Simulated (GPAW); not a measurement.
# MoSeS (multilayer of trigonal-prismatic sheets): G0W0 with GPAW, start to end, part 2 of 2

Aim: the G0W0 gap of MoSeS (multilayer of trigonal-prismatic sheets) on LDA, step by step.

GPAW 26.7.0; LDA and many-body steps on it, plane waves. Known limits of the many-body steps: not at the basis limit; no spin-orbit coupling.

So far. Step 3 (Ground state): The gap is indirect, with the least direct gap 0.27 eV higher. Step 4 (Bands along the symmetry lines): The gap is 0.575 eV, as in the run before at this level.

**5. Empty states on the mesh, 6×6×1 mesh, 257 bands**

Level of this step: DFT, LDA, plane waves, PAW (GPAW).

The sums over transitions need many empty states on a uniform mesh; this step solves for them.

The input, run.py:

```python
import json
import numpy as np
from gpaw.mpi import world
from gpaw import GPAW

calc = GPAW('gs.gpw').fixed_density(kpts={'size': (6, 6, 1), 'gamma': True},
    nbands=299,
    convergence={'bands': 257},
    txt='nscf.txt')
calc.write('full.gpw', mode='all')
res = {}
kpts = calc.get_ibz_k_points()
res['kpts'] = kpts
res['eigenvalues'] = [calc.get_eigenvalues(kpt=k) for k in range(len(kpts))]
res['n_electrons'] = calc.get_number_of_electrons()

if world.rank == 0:
    with open('result.json', 'w') as f:
        json.dump(res, f, default=lambda x: x.tolist())
```

Started as:

```console
mpirun -n 12 gpaw python run.py
```

Numbers of over 12 decimals in the logs are rounded to 6 here.

The program printed:

```text
Diagonalizing LCAO Hamiltonian
Converting LCAO to pw mode
convergence criteria:
- Maximum integral of absolute [eigenst]ate change: 4e-08 eV^2 / valence electron
maximum number of iterations: 100

SCF iterations
|iter     |     time |      energy | eigst |  dens |
|iter:   1|  |             | +3.91 |       |
|iter:   2|  |             | +2.71 |       |
|iter:   3|  |             | +1.59 |       |
[...]
|iter:  13|  |             | -6.59 |       |
|iter:  14|  |             | -7.17 |       |
|iter:  15|  |             | -7.49c|       |
SCF steps: 15
  __  _  _
 | _ |_)|_||  |
 |__||  | ||/\| - 26.7.0

Input parameters:
  mode=PW(ecut=450.000000),
  convergence={'bands': 257},
  gpts=array([ 16,  16, 135]),
  kpts=MonkhorstPack(size=(6, 6, 1), gamma=True),
  maxiter=100,
  nbands=299,
  occupations=Occupations(name='fermi-dirac', width=0.001, fixmagmom=False),
  parallel={},
  xc=XC(name='LDA')
# Writing to full.gpw (mode='all')
  [... matrices ...]

timing:  # [seconds]
  Total: 0.093  # ━━━━━━━━━━━━━━━━━━━━━━━━━━━━━━━━━━━━━━━━━━━━━━━━━━━━━━━━━━━
```

Elapsed: 40 s, on 12 MPI ranks of Arm Neoverse V2, shared host; peak memory 2.6 GiB.

Numbers from this step:

- gap: 0.5750 eV
- k of the valence top: 0, 0, 0
- k of the conduction bottom: 0.3333, -0.1667, 0
- least direct gap: 0.8485 eV
- k points computed: 7
- lowest point of the top converged band, above the valence top: 48.39 eV

On this mesh the gap is 0.575 eV.

**6. Screening and self-energy, 6×6×1 mesh, 114 bands, screening to 36 eV**

Now the one-shot GW correction: screening in the RPA, then the self-energy of the levels asked for.

This step: G0W0 on LDA, plane waves, PAW.

The input, run.py:

```python
import json
import numpy as np
from gpaw.mpi import world
from gpaw.response.g0w0 import G0W0

gw = G0W0('full.gpw',
    filename='gw',
    kpts=[0, 2, 4],
    bands=(37, 41),
    ecut=36,
    nbands=114,
    truncation='2D',
    integrate_gamma='sphere',
    q0_correction=True,
    frequencies={'type': 'nonlinear', 'domega0': 0.15, 'omega2': 15.0},
    eta=0.1,
    nblocksmax=True)
gw.calculate()
res = {mode: {k: v for k, v in r.items() if k != 'sigma_eskwn'}
       for mode, r in gw.all_results.items()}

if world.rank == 0:
    with open('result.json', 'w') as f:
        json.dump(res, f, default=lambda x: x.tolist())
```

Started as:

```console
mpirun -n 12 gpaw python run.py
```

The program printed:

```text
Using integrator: PointIntegrator
NonLinearFrequencyDescriptor(from 0.000 to 86.196 eV, 171 points)
Nonperiodic BCs:  [False False  True]
Using integrator: PointIntegrator
NonLinearFrequencyDescriptor(from 0.000 to 86.196 eV, 171 points)
Nonperiodic BCs:  [False False  True]
Applying analytical 2D correction to W:
    Evaluating Gamma point contribution to W on a 51x51x1 grid
  ___  _ _ _
 |   || | | |
 | | || | | |
 |__ ||_____|
 |___|

BZ k-points: Symmetries present (total): 6

  [... matrices ...]
36 k-points: 6 x 6 x 1 Monkhorst-Pack grid + [1/12,1/12,0.000000]
7 k-points in the irreducible part of the Brillouin zone
       k-points in crystal coordinates                weights
   0:     0.00000000    0.00000000    0.00000000          1/36
   1:     0.16666667    0.00000000    0.00000000          6/36
   2:     0.33333333   -0.16666667    0.00000000          6/36
   3:     0.33333333    0.00000000    0.00000000          6/36
   4:     0.33333333    0.33333333    0.00000000          2/36
   5:     0.50000000    0.33333333    0.00000000         12/36
   6:     0.50000000    0.50000000    0.00000000          3/36

Distributing spins, k-points and bands (1 x 3 x 4) over 2 processes
Number of blocks: 6

Quasi particle states:
k-points (IBZ indices): [0, 2, 4]
Band range: (37, 41)
  [... matrices ...]
Computational parameters:
Plane wave cut-off: 36 eV
Number of bands: 114
Coulomb cutoff: 2D
Broadening: 0.1 eV

fxc modes: GW
Kernel: RPA
Using full-frequency real axis integration
Summing all q:

Calculating screened Coulomb potential
2D Coulomb truncation
NonLinearFrequencyDescriptor(from 0.000 to 86.196 eV, 171 points)
Removing empty qpoint cache files...

Calculating chi0 body with:
    Ground state adapter containing:
    Number of spins: 1
    Number of kpoints: 36
    Number of irreducible kpoints: 7
    Number of completely occupied states: 39
    Number of partially occupied states: 39
    Occupied states memory: 20.56640625 M / cpu

    Linear response parametrization:
    q_c: [1.3877787807814457e-17, 1.3877787807814457e-17, 0.0]
    Number of frequency points: 171
    Planewave cutoff: 36.0
    Number of bands: 114
    Number of planewaves: 129
    Broadening (eta): 0.1
    comm.size: 12
    kncomm.size: 2
    blockcomm.size: 6

    Memory estimate of potentially large arrays:
        chi0_wGG: 7.236763 M / cpu
Integrating chi0 body.

Symmetries of q_c:
    Direct symmetries (Uq -> q): 6
    Indirect symmetries (TUq -> q): 6
In total 12 allowed symmetries.

  [... matrices ...]
7 groups of equivalent kpoints. 80.555556% reduction.

Integral kind: spectral function
Integrating chi0 head and wings.

Symmetries of q_c:
    Direct symmetries (Uq -> q): 6
    Indirect symmetries (TUq -> q): 6
In total 12 allowed symmetries.

  [... matrices ...]
7 groups of equivalent kpoints. 80.555556% reduction.

Integral kind: spectral function wings

Calculating chi0 body with:
    Ground state adapter containing:
    Number of spins: 1
    Number of kpoints: 36
    Number of irreducible kpoints: 7
    Number of completely occupied states: 39
    Number of partially occupied states: 39
[... the further q-points ...]

Results:
f:      Occupation numbers
eps:     KS-eigenvalues [eV]
vxc:     KS vxc [eV]
exx:     Exact exchange [eV]
sigma:   Self-energies [eV]
dsigma:  Self-energy derivatives
Z:       Renormalization factors
qp:      QP-energies [eV]

k-point 0 (0): (0.000, 0.000, 0.000)                GW
band       f     eps     vxc     exx   sigma  dsigma       Z      qp
                                                                   GW
  37   1.000   3.987 -18.188 -18.889   2.120  -0.350   0.741   5.039
  38   1.000   4.465 -18.847 -19.294   1.995  -0.343   0.744   5.617
  39   0.000   6.357 -18.793 -13.910  -2.968  -0.354   0.739   7.772
  40   0.000   6.357 -18.793 -13.910  -2.968  -0.354   0.739   7.772

k-point 1 (2): (0.333, -0.167, 0.000)                GW
band       f     eps     vxc     exx   sigma  dsigma       Z      qp
                                                                   GW
  37   1.000   3.218 -17.956 -19.320   2.652  -0.355   0.738   4.170
  38   1.000   3.685 -18.062 -19.365   2.634  -0.364   0.733   4.660
  39   0.000   5.040 -17.931 -13.557  -2.568  -0.336   0.748   6.391
  40   0.000   5.521 -18.504 -13.912  -2.686  -0.336   0.749   6.948

k-point 2 (4): (0.333, 0.333, 0.000)                GW
band       f     eps     vxc     exx   sigma  dsigma       Z      qp
                                                                   GW
  37   1.000   3.788 -18.891 -19.023   1.807  -0.348   0.742   5.030
  38   1.000   4.255 -18.929 -19.057   1.820  -0.354   0.739   5.505
  39   0.000   5.104 -20.836 -16.122  -2.562  -0.353   0.739   6.695
  40   0.000   5.558 -20.846 -16.130  -2.535  -0.347   0.743   7.178
```

Run time: 34 s. Hardware: 12 MPI ranks; peak memory 5.1 GiB.

This step gave:

- G0W0 gap on the points computed: 0.7741 eV
- least direct G0W0 gap on the computed points: 1.189 eV
- Z at the valence top: 0.7445
- Z at the conduction bottom: 0.7483
- starting gap on the mesh: 0.5750 eV
- k of the valence top: 0, 0, 0
- k of the conduction bottom: 0.3333, -0.1667, 0

The gap on the mesh goes from 0.57 eV to 0.77 eV, a correction of +0.20 eV.

Limits: finite bands, cutoff and mesh; no spin-orbit coupling. v1 is the top filled band, c1 the lowest empty one. The levels before and after the correction (eV, zero at the valence-band top of each column):

```
           conduction bottom  valence top
Kohn-Sham               0.57         0.00
     G0W0               0.77         0.00
```

```
                         level  energy (eV)
Kohn-Sham                 Γ v2       -0.477
Kohn-Sham                 Γ v1        0.000
Kohn-Sham              Γ c1-c2        1.893
Kohn-Sham  (0.333 -0.167 0) v2       -1.246
Kohn-Sham  (0.333 -0.167 0) v1       -0.780
Kohn-Sham  (0.333 -0.167 0) c1        0.575
Kohn-Sham  (0.333 -0.167 0) c2        1.057
     G0W0                 Γ v2       -0.578
     G0W0                 Γ v1        0.000
     G0W0              Γ c1-c2        2.156
     G0W0  (0.333 -0.167 0) v2       -1.447
     G0W0  (0.333 -0.167 0) v1       -0.957
     G0W0  (0.333 -0.167 0) c1        0.774
     G0W0  (0.333 -0.167 0) c2        1.331
```

**7. Where the time went**

Times are wall times on 12 MPI ranks of Arm Neoverse V2, shared host, good to a factor of about two.

```
                          step     time  share  memory (GiB)
                    relaxation  1.7 min   44 %           3.7
                  ground state     35 s   15 %           2.1
bands along the symmetry lines     21 s    9 %           2.3
      empty states on the mesh     40 s   17 %           2.6
     screening and self-energy     34 s   14 %           5.1
```

**8. What came out**

```yaml
lda_gap: 0.57 eV, indirect
g0w0_gap_on_the_mesh: 0.77 eV
gw_settings: 6×6×1 mesh, 114 bands, screening to 36 eV, full frequency, Hilbert transform
known_limits: not at the basis limit; no spin-orbit coupling
```

G0W0 moves the gap on the mesh from 0.57 eV to 0.77 eV (+0.20 eV), with Z of 0.74 and 0.75 at the edges. Only 3 of the mesh's irreducible points were corrected, so a valley elsewhere could overtake. The dearest step here is «relaxation». Bands and cutoff are finite, so the gap is not at the basis limit. The miss can reach some tenths of an eV and take either sign; the mesh is an error of its own. These stock PAW sets were not made for GW; the filled d or f shell of Se lies in the frozen core, which bears on start and correction. In the G0W0 run levels were corrected at 3 k points alone, so a gap called «on the mesh» is the least over those, and an edge elsewhere would be missed. Mesh or cutoff lie under what a gap needs, so these runs test behaviour and cost; their gaps are not to be quoted. The many-body steps are scalar-relativistic: spin-orbit coupling is not in them.

[Paths, hosts, dates, memory and timing lines, banners, echoed tables and standing remarks are left out of the program output.]

[Logs are printed without paths, hosts, clocks, repeated set-up lines and the standing remarks that a program may print on its own settings, such as how far it seeks lower states.]

[Runs of the session that timed out or met a known fault of the program may be left out.]

[Hosts, paths, dates, database ids (printed as entryN), source tags and the programs' standing remarks are cut or masked in the printed files.]
